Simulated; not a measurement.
Computed results, one entry a study.

**Work function of Zr(0001): what the settings cost and change**

The cell holds 7 atoms: 7 Zr. Its edges and angles: a = 3.230 Å, b = 3.230 Å, c = 33.436 Å, α = 90.0°, β = 90.0°, γ = 60.0°. Vacuum lies along c.

```
Zr
1.0
     3.23000    0.00000    0.00000
     1.61500    2.79726    0.00000
     0.00000    0.00000   33.43617
Zr
7
Direct
  0.00000 0.00000 0.26917
  0.66667 0.66667 0.34611
  0.00000 0.00000 0.42306
  0.66667 0.66667 0.50000
  0.00000 0.00000 0.57694
  0.66667 0.66667 0.65389
  0.00000 0.00000 0.73083
```

| Property | Result |
| --- | --- |
| method | plane-wave DFT, PBE, built-in PAW (and 8 further levels or steps) |
| program | unnamed code |
| settings of one run | metal Zr, face 0001, setting PBE, built-in PAW (420 eV) |
| cost | 11 runs, 20 min in all on 4 threads of Arm Neoverse N1, shared host (the runs of this entry) |
| notes | The program’s warnings: xc potential rough in thin density. The ladder’s slabs use the tabulated experimental lattice constant (two decimals; a low-temperature value for the alkali metals). |
| work function, PBE, built-in PAW (420 eV) | 4.192 eV |
| work function, LDA, built-in PAW (420 eV) | 4.398 eV |
| work function, RPBE, built-in PAW (420 eV) | 4.071 eV |
| work function, r2SCAN, built-in PAW (500 eV) | 4.269 eV |
| work function, LDA, norm-conserving (952 eV) | 4.400 eV |
| work function, PBE, all layers relaxed | 4.168 eV |
| work function, PBE with spin-orbit coupling (420 eV) | 4.193 eV |

PBE on the default files gives 4.19 eV, and the settings tried spread the value from 4.07 to 4.40 eV. At one geometry LDA lies 0.21 eV above PBE.

[Logs are printed without paths, hosts, clocks, repeated set-up lines and the standing remarks that a program may print on its own settings, such as how far it seeks lower states.]

[Hosts, paths, dates, database ids (printed as entryN), source tags and the programs' standing remarks are cut or masked in the printed files.]

[Maps of the electrostatic potential energy from the program leave out the sawtooth potential of an applied field or a dipole correction, so their vacuum need not be flat; planar profiles and work functions include it.]
